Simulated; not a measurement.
**MoS2 monolayer (1T) under uniaxial strain along the armchair direction, normal to a, with the width clamped**

Wanted: the shifts of the zone-centre modes of MoS2 monolayer (1T) with strain.

Program: an electronic-structure code. Level of theory: DFT PBEsol, scalar-relativistic, plane waves, PAW; PAW set soft_1. Results are calculated unless marked as measured.

Report form: the programs' logs are mostly left out.

## 1. Starting point

The cell holds 3 atoms: 1 Mo and 2 S. Its edges and angles: a = 3.170 Å, b = 3.170 Å, c = 29.504 Å, α = 90.0°, β = 90.0°, γ = 120.0°. Vacuum lies along c. The height across the vacuum is the one that the program set for its solve, not the one typed.

## 2. A rough relaxation first

The start is far from rest, so a relaxation with loose tolerances brings it close first. The program lengthens the typed cell of 20.0 Å along the normal to 29.5 Å, as its cut-off of the electrostatics needs, and moves no atom.

input.yaml

```yaml
crystal:
  lattice:
    - [3.17, 0.0, 0.0]
    - [-1.585, 2.7453, 0.0]
    - [0.0, 0.0, 20.0]
  atoms:
    - { symbol: Mo, position: [0.0, 0.0, 0.5] }
    - { symbol: S, position: [0.333333, 0.666667, 0.5713] }
    - { symbol: S, position: [0.666667, 0.333333, 0.4287] }
  periodic: [true, true, false]
kpoints:
  mp_grid: { grid: [9, 9, 1] }
hamiltonian:
  xc: pbesol
  pseudopotentials: { kind: paw, paw: { folder: soft_1 }, xc_functional: pbe }
scf:
  occupations: { method: gaussian, width: 0.1 }
output:
  forces: true
  stress: true
  eigenvalues: true
relax:
  adjacent_minimum: "off"
  f_tol: 0.05
  max_steps: 80
  cell: { stress_2d_tol: 0.02 }
```

The run is started by

```sh
$ dft run input.yaml --threads 4 --pin off --max-ram 16384MiB --backend cpu --events-out ev --progress --plain --runs-dir out
```

It took 6.5 s on 4 threads of Arm Neoverse V2, shared host; peak memory 0.51 GiB.

Relaxation path:

```csv
step,energy less that of the first step (eV),largest force component (eV/Å),volume (Å³)
1,0.0000,2.6057,256.76
2,-0.3754,0.2210,250.66
3,-0.3797,0.0364,248.96
4,-0.3799,0.0030,248.20
5*,-0.3796,0.0032,248.20
```

Relaxation steps marked * repeat the geometry before them on a plane-wave basis chosen anew for their cell, so energy and pressure can jump there.

Forces are held to the 12 operations that the run works with; a distortion that breaks them can't arise in this run.

```csv
cell as run,before,after,change
a (Å),3.170,3.117,-1.7 %
b (Å),3.170,3.117,-1.7 %
```

The atoms that moved most (Å, along periodic axes as changes of fractional coordinates times the final cell, across vacuum about the mean position):

```csv
atom,dx,dy,dz,length
S3,0.000,0.000,-0.176,0.176
S2,0.000,0.000,0.176,0.176
```

The relaxed structure:

```xyz
3
Lattice="3.1167 0.0000 0.0000 -1.5583 2.6991 0.0000 0.0000 0.0000 29.5040" Properties=species:S:1:pos:R:3
Mo    0.0000    0.0000   10.0000
S     0.0000    1.7994   11.6019
S     1.5583    0.8997    8.3981
```

This step gave:

```yaml
gap_on_the_k_mesh: 0 eV
area_per_atom: 2.804 Å²
```

The relaxation ends with a largest force component of 0.0032 eV/Å.

## 3. Relaxation

Harmonic phonons are second derivatives at a point where the forces vanish, and they are wanted at zero stress, so atoms and cell are relaxed first.

input.yaml

```yaml
crystal:
  lattice:
    - [3.1166831615, 0.0, 0.0]
    - [-1.5583415807, 2.6991267934, 0.0]
    - [0.0, 0.0, 29.504]
  atoms:
    - { symbol: Mo, position: [0.0, 0.0, 0.3389370933] }
    - { symbol: S, position: [0.3333333333, 0.6666666667, 0.3932328887] }
    - { symbol: S, position: [0.6666666667, 0.3333333333, 0.2846412978] }
  periodic: [true, true, false]
kpoints:
  mp_grid: { grid: [15, 15, 1] }
hamiltonian:
  xc: pbesol
  pseudopotentials: { kind: paw, paw: { folder: soft_1 }, xc_functional: pbe }
scf:
  occupations: { method: gaussian, width: 0.1 }
output:
  forces: true
  stress: true
  eigenvalues: true
  write_density: true
  write_potential: true
  elf: true
  volumetric_format: npy
relax:
  adjacent_minimum: "off"
  f_tol: 0.005
  max_steps: 80
  cell: { stress_2d_tol: 0.02 }
```

Elapsed: 9.8 s, on 4 threads; peak memory 0.58 GiB.

The steps of the relaxation:

```csv
step,energy less that of the first step (eV),largest force component (eV/Å),volume (Å³)
1,0.0000,0.0300,248.20
2,-0.0002,0.0031,247.72
3,-0.0002,0.0012,247.48
4*,-0.0002,0.0011,247.48
```

Relaxation steps marked * repeat the geometry before them on a plane-wave basis chosen anew for their cell, so energy and pressure can jump there.

The run keeps the 12 symmetry operations that it works with, so distortions that break them were not tested.

```csv
cell as run,before,after,change
a (Å),3.117,3.112,-0.1 %
b (Å),3.117,3.112,-0.1 %
```

The relaxed structure:

```xyz
3
Lattice="3.1122 0.0000 0.0000 -1.5561 2.6952 0.0000 0.0000 0.0000 29.5040" Properties=species:S:1:pos:R:3
Mo    0.0000    0.0000   10.0000
S     0.0000    1.7968   11.6065
S     1.5561    0.8984    8.3935
```

This step gave:

| Item | Value |
| --- | --- |
| area per atom | 2.796 Å² |

Electrostatic potential energy in the ac plane at fractional y = 0.333, with atoms of S within 0.2 Å of it. With pseudopotentials it is smooth inside the atoms' cores, unlike the true potential.

Values in eV, 24 rows by 16 columns, each cell a mean:
```
  0   0   0   0   0   0   0   0   0   0   0   0   0   0   0   0
  0   0   0   0   0   0   0   0   0   0   0   0   0   0   0   0
  0   0   0   0   0   0   0   0   0   0   0   0   0   0   0   0
  0   0   0   0   0   0   0   0   0   0   0   0   0   0   0   0
  0   0   0   0   0   0   0   0   0   0   0   0   0   0   0   0
  0   0   0   0   0   0   0   0   0   0   0   0   0   0   0   0
  0   0   0   0   0   0   0   0   0   0   0   0   0   0   0   0
  0   0   0   0   0   0   0   0   0   0   0   0   0   0   0   0
  0   0   0   0   0   0   0   0   0   0   0   0   0   0   0   0
  0   0   0   0   0   0   0   0   0   0   0   0   0   0   0   0
  0   0   0   0   0   0   0   0   0   0   0   0   0   0   0   0
  0   0   0   0   0   0   0   0   0   0   0   0   0   0   0   0
  0   0   0   0   0   0   0   0   0   0   0   0   0   0   0   0
 -2  -2  -2  -2  -2  -2  -1  -1  -1  -1  -1  -1  -1  -1  -1  -1
 -8 -10 -13 -13 -12  -9  -6  -4  -3  -2  -2  -2  -2  -3  -4  -5
-14 -17 -18 -18 -17 -15 -11  -8  -6  -4  -4  -4  -4  -5  -7 -10
-10 -10 -10 -10 -10 -10 -11 -13 -15 -16 -16 -16 -16 -15 -14 -12
 -5  -3  -2  -2  -3  -4  -9 -14 -16 -17 -18 -18 -18 -17 -15 -11
  0   0   0   0   0   0   0  -1  -1  -1  -1  -1  -1  -1  -1   0
  0   0   0   0   0   0   0   0   0   0   0   0   0   0   0   0
  0   0   0   0   0   0   0   0   0   0   0   0   0   0   0   0
  0   0   0   0   0   0   0   0   0   0   0   0   0   0   0   0
  0   0   0   0   0   0   0   0   0   0   0   0   0   0   0   0
  0   0   0   0   0   0   0   0   0   0   0   0   0   0   0   0
```
Columns run along a (3.1 Å; values clipped at the 3rd and 97th percentile), rows up along c (29.5 Å). Atoms in or near the plane, at fractional coordinates: S at (0.67, 0.28).

Valence density in the ac plane at fractional y = 0.333, with atoms of S within 0.2 Å of it. It is the smooth field of the valence electrons, not physical close to the nuclei.

Values in units of 1e-1 e/Å³, 24 rows by 16 columns, each cell a mean:
```
0.0 0.0 0.0 0.0 0.0 0.0 0.0 0.0 0.0 0.0 0.0 0.0 0.0 0.0 0.0 0.0
0.0 0.0 0.0 0.0 0.0 0.0 0.0 0.0 0.0 0.0 0.0 0.0 0.0 0.0 0.0 0.0
0.0 0.0 0.0 0.0 0.0 0.0 0.0 0.0 0.0 0.0 0.0 0.0 0.0 0.0 0.0 0.0
0.0 0.0 0.0 0.0 0.0 0.0 0.0 0.0 0.0 0.0 0.0 0.0 0.0 0.0 0.0 0.0
0.0 0.0 0.0 0.0 0.0 0.0 0.0 0.0 0.0 0.0 0.0 0.0 0.0 0.0 0.0 0.0
0.0 0.0 0.0 0.0 0.0 0.0 0.0 0.0 0.0 0.0 0.0 0.0 0.0 0.0 0.0 0.0
0.0 0.0 0.0 0.0 0.0 0.0 0.0 0.0 0.0 0.0 0.0 0.0 0.0 0.0 0.0 0.0
0.0 0.0 0.0 0.0 0.0 0.0 0.0 0.0 0.0 0.0 0.0 0.0 0.0 0.0 0.0 0.0
0.0 0.0 0.0 0.0 0.0 0.0 0.0 0.0 0.0 0.0 0.0 0.0 0.0 0.0 0.0 0.0
0.0 0.0 0.0 0.0 0.0 0.0 0.0 0.0 0.0 0.0 0.0 0.0 0.0 0.0 0.0 0.0
0.0 0.0 0.0 0.0 0.0 0.0 0.0 0.0 0.0 0.0 0.0 0.0 0.0 0.0 0.0 0.0
0.0 0.0 0.0 0.0 0.0 0.0 0.0 0.0 0.0 0.0 0.0 0.0 0.0 0.0 0.0 0.0
0.0 0.0 0.0 0.0 0.0 0.0 0.0 0.0 0.0 0.0 0.0 0.0 0.0 0.0 0.0 0.0
0.8 1.0 1.1 1.2 1.1 0.9 0.7 0.5 0.3 0.3 0.2 0.2 0.2 0.3 0.4 0.6
4.1 5.3 6.1 6.2 5.7 4.6 3.4 2.3 1.6 1.1 0.9 0.8 1.0 1.3 2.0 2.9
4.9 6.6 7.8 7.9 6.8 5.1 3.7 2.8 2.2 1.9 1.7 1.7 1.8 2.1 2.6 3.5
4.4 4.0 3.9 3.8 3.8 4.1 5.0 6.5 7.7 7.8 7.2 7.1 7.7 7.9 7.0 5.5
2.7 1.6 1.1 1.0 1.4 2.3 4.0 6.3 8.1 8.3 7.4 7.2 8.1 8.4 7.0 4.7
0.2 0.1 0.1 0.1 0.1 0.2 0.2 0.4 0.5 0.6 0.7 0.7 0.6 0.5 0.4 0.3
0.0 0.0 0.0 0.0 0.0 0.0 0.0 0.0 0.0 0.0 0.0 0.0 0.0 0.0 0.0 0.0
0.0 0.0 0.0 0.0 0.0 0.0 0.0 0.0 0.0 0.0 0.0 0.0 0.0 0.0 0.0 0.0
0.0 0.0 0.0 0.0 0.0 0.0 0.0 0.0 0.0 0.0 0.0 0.0 0.0 0.0 0.0 0.0
0.0 0.0 0.0 0.0 0.0 0.0 0.0 0.0 0.0 0.0 0.0 0.0 0.0 0.0 0.0 0.0
0.0 0.0 0.0 0.0 0.0 0.0 0.0 0.0 0.0 0.0 0.0 0.0 0.0 0.0 0.0 0.0
```
Columns run along a (3.1 Å), rows up along c (29.5 Å). Atoms in or near the plane, at fractional coordinates: S at (0.67, 0.28).

ELF in the ac plane at fractional y = 0.333, with atoms of S within 0.2 Å of it. It is the smooth field of the valence electrons, not physical close to the nuclei.

Values, 24 rows by 16 columns, each cell a mean:
```
0.00 0.00 0.00 0.00 0.00 0.00 0.00 0.00 0.00 0.00 0.00 0.00 0.00 0.00 0.00 0.00
0.00 0.00 0.00 0.00 0.00 0.00 0.00 0.00 0.00 0.00 0.00 0.00 0.00 0.00 0.00 0.00
0.00 0.00 0.00 0.00 0.00 0.00 0.00 0.00 0.00 0.00 0.00 0.00 0.00 0.00 0.00 0.00
0.00 0.00 0.00 0.00 0.00 0.00 0.00 0.00 0.00 0.00 0.00 0.00 0.00 0.00 0.00 0.00
0.00 0.00 0.00 0.00 0.00 0.00 0.00 0.00 0.00 0.00 0.00 0.00 0.00 0.00 0.00 0.00
0.00 0.00 0.00 0.00 0.00 0.00 0.00 0.00 0.00 0.00 0.00 0.00 0.00 0.00 0.00 0.00
0.00 0.00 0.00 0.00 0.00 0.00 0.00 0.00 0.00 0.00 0.00 0.00 0.00 0.00 0.00 0.00
0.00 0.00 0.00 0.00 0.00 0.00 0.00 0.00 0.00 0.00 0.00 0.00 0.00 0.00 0.00 0.00
0.00 0.00 0.00 0.00 0.00 0.00 0.00 0.00 0.00 0.00 0.00 0.00 0.00 0.00 0.00 0.00
0.00 0.00 0.00 0.00 0.00 0.00 0.00 0.00 0.00 0.00 0.00 0.00 0.00 0.00 0.00 0.00
0.00 0.00 0.00 0.00 0.00 0.00 0.00 0.00 0.00 0.00 0.00 0.00 0.00 0.00 0.00 0.00
0.00 0.00 0.00 0.00 0.00 0.00 0.00 0.00 0.00 0.00 0.00 0.00 0.00 0.00 0.00 0.00
0.02 0.03 0.04 0.04 0.04 0.03 0.02 0.01 0.00 0.00 0.00 0.00 0.00 0.00 0.01 0.01
0.37 0.48 0.53 0.54 0.50 0.41 0.29 0.16 0.08 0.03 0.02 0.02 0.02 0.05 0.11 0.24
0.67 0.75 0.78 0.78 0.76 0.70 0.58 0.41 0.23 0.11 0.06 0.05 0.08 0.16 0.34 0.53
0.27 0.31 0.34 0.34 0.31 0.27 0.23 0.22 0.21 0.21 0.20 0.20 0.20 0.21 0.21 0.23
0.44 0.32 0.24 0.23 0.28 0.39 0.52 0.62 0.64 0.56 0.48 0.47 0.53 0.62 0.64 0.56
0.64 0.34 0.14 0.11 0.25 0.55 0.77 0.84 0.80 0.66 0.57 0.56 0.62 0.76 0.84 0.81
0.15 0.05 0.01 0.01 0.03 0.10 0.25 0.41 0.53 0.60 0.63 0.64 0.61 0.56 0.45 0.31
0.00 0.00 0.00 0.00 0.00 0.00 0.01 0.01 0.02 0.03 0.04 0.04 0.04 0.03 0.02 0.01
0.00 0.00 0.00 0.00 0.00 0.00 0.00 0.00 0.00 0.00 0.00 0.00 0.00 0.00 0.00 0.00
0.00 0.00 0.00 0.00 0.00 0.00 0.00 0.00 0.00 0.00 0.00 0.00 0.00 0.00 0.00 0.00
0.00 0.00 0.00 0.00 0.00 0.00 0.00 0.00 0.00 0.00 0.00 0.00 0.00 0.00 0.00 0.00
0.00 0.00 0.00 0.00 0.00 0.00 0.00 0.00 0.00 0.00 0.00 0.00 0.00 0.00 0.00 0.00
```
Columns run along a (3.1 Å), rows up along c (29.5 Å). Atoms in or near the plane, at fractional coordinates: S at (0.67, 0.28).

## 4. Tight relaxation

Phonons need small forces and stress, so the relaxation is finished with tight tolerances on 15×15×1 k points.

input.yaml, the sections that differ from step 3:

```yaml
crystal:
  lattice:
    - [3.1121757654, 0.0, 0.0]
    - [-1.5560878827, 2.6952232739, 0.0]
    - [0.0, 0.0, 29.504]
  atoms:
    - { symbol: Mo, position: [0.0, 0.0, 0.3389370933] }
    - { symbol: S, position: [0.3333333333, 0.6666666667, 0.3933877148] }
    - { symbol: S, position: [0.6666666667, 0.3333333333, 0.2844864717] }
  periodic: [true, true, false]
scf:
  occupations: { method: methfessel_paxton, width: 0.2 }
relax:
  adjacent_minimum: "off"
  f_tol: 0.001
  max_steps: 60
  cell: { stress_2d_tol: 0.002 }
# kpoints, hamiltonian, output: as in step 3
```

It took 7 s on 4 threads; peak memory 0.56 GiB.

Little changed from the start: no atom moved by 0.005 Å and no cell edge by 0.1 %.

ELF in the ac plane at fractional y = 0.000, with atoms of Mo within 0.2 Å of it. It is the smooth field of the valence electrons, not physical close to the nuclei.

Ten even steps from '_' (0.00) to '@' (0.77), each cell a mean:
```
________________________________
________________________________
________________________________
________________________________
________________________________
________________________________
________________________________
________________________________
________________________________
________________________________
________________________________
________________________________
________________________________
______..::==++**##**++==::..____
..::::==**%%@@@@@@@@@@%%**==::::
**######++----==++==----++######
++++++++==++**######**++==++++++
__....--++##@@@@@@@@@@##++--....
__________..::------::..________
________________________________
________________________________
________________________________
________________________________
________________________________
```
Columns run along a (3.1 Å), rows up along c (29.5 Å). Atoms in or near the plane, at fractional coordinates: Mo at (0.00, 0.34).

Electrostatic potential energy in the ac plane at fractional y = 0.000, with atoms of Mo within 0.2 Å of it. With pseudopotentials it is smooth inside the atoms' cores, unlike the true potential.

Ten even steps from '_' (-23 eV) to '@' (0 eV), each cell a mean:
```
@@@@@@@@@@@@@@@@@@@@@@@@@@@@@@@@
@@@@@@@@@@@@@@@@@@@@@@@@@@@@@@@@
@@@@@@@@@@@@@@@@@@@@@@@@@@@@@@@@
@@@@@@@@@@@@@@@@@@@@@@@@@@@@@@@@
@@@@@@@@@@@@@@@@@@@@@@@@@@@@@@@@
@@@@@@@@@@@@@@@@@@@@@@@@@@@@@@@@
@@@@@@@@@@@@@@@@@@@@@@@@@@@@@@@@
@@@@@@@@@@@@@@@@@@@@@@@@@@@@@@@@
@@@@@@@@@@@@@@@@@@@@@@@@@@@@@@@@
@@@@@@@@@@@@@@@@@@@@@@@@@@@@@@@@
@@@@@@@@@@@@@@@@@@@@@@@@@@@@@@@@
@@@@@@@@@@@@@@@@@@@@@@@@@@@@@@@@
@@@@@@@@@@@@@@@@@@@@@@@@@@@@@@@@
@@@@@@@@@@@@@@@@@@@@@@@@@@@@@@@@
##########**++++==++++**########
________..::++######++::..______
::::::--==++**********++==--::::
@@@@@@%%%%####******####%%%%@@@@
@@@@@@@@@@@@@@@@@@@@@@@@@@@@@@@@
@@@@@@@@@@@@@@@@@@@@@@@@@@@@@@@@
@@@@@@@@@@@@@@@@@@@@@@@@@@@@@@@@
@@@@@@@@@@@@@@@@@@@@@@@@@@@@@@@@
@@@@@@@@@@@@@@@@@@@@@@@@@@@@@@@@
@@@@@@@@@@@@@@@@@@@@@@@@@@@@@@@@
```
Columns run along a (3.1 Å; values clipped at the 3rd and 97th percentile), rows up along c (29.5 Å). Atoms in or near the plane, at fractional coordinates: Mo at (0.00, 0.34).

Valence density in the ac plane at fractional y = 0.000, with atoms of Mo within 0.2 Å of it. It is the smooth field of the valence electrons, not physical close to the nuclei.

Values in e/Å³, 24 rows by 16 columns, each cell a mean:
```
0.0 0.0 0.0 0.0 0.0 0.0 0.0 0.0 0.0 0.0 0.0 0.0 0.0 0.0 0.0 0.0
0.0 0.0 0.0 0.0 0.0 0.0 0.0 0.0 0.0 0.0 0.0 0.0 0.0 0.0 0.0 0.0
0.0 0.0 0.0 0.0 0.0 0.0 0.0 0.0 0.0 0.0 0.0 0.0 0.0 0.0 0.0 0.0
0.0 0.0 0.0 0.0 0.0 0.0 0.0 0.0 0.0 0.0 0.0 0.0 0.0 0.0 0.0 0.0
0.0 0.0 0.0 0.0 0.0 0.0 0.0 0.0 0.0 0.0 0.0 0.0 0.0 0.0 0.0 0.0
0.0 0.0 0.0 0.0 0.0 0.0 0.0 0.0 0.0 0.0 0.0 0.0 0.0 0.0 0.0 0.0
0.0 0.0 0.0 0.0 0.0 0.0 0.0 0.0 0.0 0.0 0.0 0.0 0.0 0.0 0.0 0.0
0.0 0.0 0.0 0.0 0.0 0.0 0.0 0.0 0.0 0.0 0.0 0.0 0.0 0.0 0.0 0.0
0.0 0.0 0.0 0.0 0.0 0.0 0.0 0.0 0.0 0.0 0.0 0.0 0.0 0.0 0.0 0.0
0.0 0.0 0.0 0.0 0.0 0.0 0.0 0.0 0.0 0.0 0.0 0.0 0.0 0.0 0.0 0.0
0.0 0.0 0.0 0.0 0.0 0.0 0.0 0.0 0.0 0.0 0.0 0.0 0.0 0.0 0.0 0.0
0.0 0.0 0.0 0.0 0.0 0.0 0.0 0.0 0.0 0.0 0.0 0.0 0.0 0.0 0.0 0.0
0.0 0.0 0.0 0.0 0.0 0.0 0.0 0.0 0.0 0.0 0.0 0.0 0.0 0.0 0.0 0.0
0.0 0.0 0.0 0.0 0.1 0.1 0.1 0.1 0.1 0.1 0.1 0.1 0.1 0.0 0.0 0.0
0.2 0.2 0.2 0.3 0.3 0.4 0.5 0.5 0.5 0.5 0.5 0.4 0.3 0.3 0.2 0.2
5.1 4.9 4.0 2.5 1.2 0.5 0.4 0.3 0.3 0.3 0.4 0.5 1.2 2.5 4.0 4.9
2.3 2.1 1.6 1.0 0.6 0.5 0.4 0.4 0.4 0.4 0.4 0.5 0.6 1.0 1.6 2.1
0.1 0.1 0.1 0.1 0.2 0.3 0.3 0.4 0.4 0.4 0.3 0.3 0.2 0.1 0.1 0.1
0.0 0.0 0.0 0.0 0.0 0.0 0.0 0.0 0.0 0.0 0.0 0.0 0.0 0.0 0.0 0.0
0.0 0.0 0.0 0.0 0.0 0.0 0.0 0.0 0.0 0.0 0.0 0.0 0.0 0.0 0.0 0.0
0.0 0.0 0.0 0.0 0.0 0.0 0.0 0.0 0.0 0.0 0.0 0.0 0.0 0.0 0.0 0.0
0.0 0.0 0.0 0.0 0.0 0.0 0.0 0.0 0.0 0.0 0.0 0.0 0.0 0.0 0.0 0.0
0.0 0.0 0.0 0.0 0.0 0.0 0.0 0.0 0.0 0.0 0.0 0.0 0.0 0.0 0.0 0.0
0.0 0.0 0.0 0.0 0.0 0.0 0.0 0.0 0.0 0.0 0.0 0.0 0.0 0.0 0.0 0.0
```
Columns run along a (3.1 Å), rows up along c (29.5 Å). Atoms in or near the plane, at fractional coordinates: Mo at (0.00, 0.34).

The largest force component left is 0.63 meV/Å, within the tolerances set.

## 5. Modes at rest

Phonons follow from the second derivative of the energy, found here by linear response.

The modes at rest are the reference of the series.

input.yaml, the sections that differ from step 4:

```yaml
crystal:
  lattice:
    - [3.112039593, 0.0, 0.0]
    - [-1.5560197965, 2.6951053451, 0.0]
    - [0.0, 0.0, 29.504]
  atoms:
    - { symbol: Mo, position: [0.0, 0.0, 0.3389370933] }
    - { symbol: S, position: [0.3333333333, 0.6666666667, 0.3933825537] }
    - { symbol: S, position: [0.6666666667, 0.3333333333, 0.2844916329] }
  periodic: [true, true, false]
output:
  eigenvalues: true
phonons:
  method: dfpt
# kpoints, hamiltonian, scf: as in step 4
# relax: removed
```

It took 50 s on 4 threads; peak memory 1.2 GiB; 3.2 min of CPU time.

This step gave:

| Property | Result |
| --- | --- |
| sum-rule residual before enforcement | 1.59e-4 eV/Å² |
| point group | -3m |
| highest optical mode at the zone centre (no LO-TO term) | 401.4 cm⁻¹ |
| lowest optical zone-centre mode | 241.9 cm⁻¹ |

Patterns of degenerate modes are one choice out of their space. Modes at Γ, with each element's share of the kinetic energy:

```csv
mode,frequency (cm⁻¹),symmetry,Mo %,S %
1,0.0,acoustic,60,40
2,0.0,acoustic,60,40
3,0.0,acoustic,60,40
4,241.9,Eu,40,60
5,241.9,Eu,40,60
6,263.1,Eg,0,100
7,263.1,Eg,0,100
8,363.7,A1g,0,100
9,401.4,A2u,40,60
```

Displacements in mode 5 (241.9 cm⁻¹), the largest set to 1:
```
Mo1  0.03  0.67  0.00
S2  -0.04 -1.00  0.00
S3  -0.04 -1.00  0.00
```

Displacements in mode 6 (263.1 cm⁻¹), the largest set to 1:
```
Mo1  0.00  0.00  0.00
S2  -0.05  1.00  0.00
S3   0.05 -1.00  0.00
```

Before it was imposed, the acoustic sum rule was missed by 1.6e-4 eV/Å². Small misses are needed for a sound result but don't prove that mesh and cutoff are converged. The lowest optical mode is real, 242 cm⁻¹.

[end of part 1 of 2]

[Logs are printed without paths, hosts, clocks, repeated set-up lines and the standing remarks that a program may print on its own settings, such as how far it seeks lower states.]

[Hosts, paths, dates, database ids (printed as entryN), source tags and the programs' standing remarks are cut or masked in the printed files.]
